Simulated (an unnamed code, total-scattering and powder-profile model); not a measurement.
# MnSn₃S₄: G(r) from the structure

Space group P-43m (no. 215), a = 6.2478 Å.

```
site  atom       x       y       z
  3c    Sn     1/2     1/2       0
  1a    Mn       0       0       0
  4e     S  0.7771  0.2229  0.7771
```

A made-up structure: cell and coordinates come from a PBE relaxation of a made-up starting structure.

G(r) = 4πr[ρ(r) − ρ₀] is calculated in real space: each pair gives a Gaussian of variance (Ui + Uj)(1 − δ₂/r² + Qbroad²r²) and weight bi bj/⟨b⟩², damped by exp(−(Qdamp r)²/2) and cut at Qmax. Settings: neutron weights, Uiso Sn 0.0039, Mn 0.0054, S 0.0059 Å², Qmax 35 Å⁻¹, Qdamp 0.006 Å⁻¹, Qbroad 0.01 Å⁻¹, δ₂ 1 Å², r up to 10.0 Å.

Predict G(r) up to 10 Å.

| maximum (Å) | G (Å⁻²) | heaviest pairs near it |
| --- | --- | --- |
| 2.82 | 6.3 | Sn–S 2.817 Å, 4 per Sn on average |
| 3.94 | -0.5 | S–S 3.939 Å, 3 per S on average |

Weights bi bj/⟨b⟩² an atom pair: Sn–Sn 3.58, Sn–Mn -2.14, Sn–S 1.64, Mn–Mn 1.28, Mn–S -0.98, S–S 0.75.

Pairs of Mn with the other elements have negative weight and lower G where they fall. Further pairs under 3.3 Å, not among the heaviest above: Mn–S 2.412 Å, 4 per Mn.

Maxima of clear prominence from the shortest distance on, r in Å (G in Å⁻²): 2.82 (6.3), 3.94 (-0.5), 4.42 (5.1), 5.02 (6.1), 5.45 (1.1), 6.25 (5.3), 6.84 (2.5), 7.65 (4.7), 8.04 (2.0), 8.26 (1.4), 8.84 (7.8), 9.48 (1.7), 9.89 (2.1).

Cost of the run (unnamed code, cell relaxation, PBE, spin-polarised, MnSn3S4, 8 atoms, k-mesh 5×5×5, cutoff 420 eV): 57 s of wall time on 4 threads of Arm Neoverse V2, shared host.

[Logs are printed without paths, hosts, clocks, repeated set-up lines and the standing remarks that a program may print on its own settings, such as how far it seeks lower states.]

[A formula made up here can match a known compound.]
